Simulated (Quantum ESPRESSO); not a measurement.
# Calculated records

## V(110): thickness series by an ASE script

The cell holds 8 atoms: 8 V. Its edges and angles: a = 2.615 Å, b = 2.615 Å, c = 29.948 Å, α = 90.0°, β = 90.0°, γ = 70.5°. It derives from V. Vacuum lies along c.

```
method                                                              : plane-wave DFT, PBE, GBRV ultrasoft pseudopotentials (and 1 further level or step)
program                                                             : Quantum ESPRESSO 7.5
settings of one run                                                 : cutoff 40 Ry, smearing, Marzari-Vanderbilt smearing, smearing width 0.02 Ry, SCF threshold 1.00e-7, metal on, maxstep 100, builder bcc110, a 3.02, (3, 4, 5, 6, 7, 8) layers, vacuum 7.5, k 12, k2 14, gbrv-pbe-1.5 potentials, 12×14×1 k-mesh, assume isolated esm, esm bc bc1
cost                                                                : 2 runs, 1.9 h in all on 4 MPI ranks of Arm Neoverse V2, shared host (the runs of this entry)
notes                                                               : This run has no spin polarisation, although V can carry a moment. The slabs are cut from the bulk at the tabulated lattice constant and not relaxed; the surface energy comes from a straight line through the energies of all but the thinnest slab.
work function of the thickest slab, PBE, GBRV ultrasoft             : 4.81 eV
unrelaxed surface energy, PBE, GBRV ultrasoft                       : 2.53 J/m²
work function of the thickest slab, PBE, PseudoDojo norm-conserving : 4.81 eV
unrelaxed surface energy, PBE, PseudoDojo norm-conserving           : 2.52 J/m²
```

The thickest slab gives a work function of 4.81 eV and the series an unrelaxed surface energy of 2.53 J/m² (PBE, GBRV ultrasoft). The work function swings by 0.03 eV over 3 to 8 layers and by 0.01 eV over the last step; confined states crossing the Fermi level and the finite mesh both contribute.

[Logs are printed without paths, hosts, clocks, repeated set-up lines and the standing remarks that a program may print on its own settings, such as how far it seeks lower states.]

[Hosts, paths, dates, database ids (printed as entryN), source tags and the programs' standing remarks are cut or masked in the printed files.]

[Maps of the electrostatic potential energy from the unnamed code leave out the sawtooth potential of an applied field or a dipole correction, so their vacuum need not be flat; planar profiles and work functions include it.]
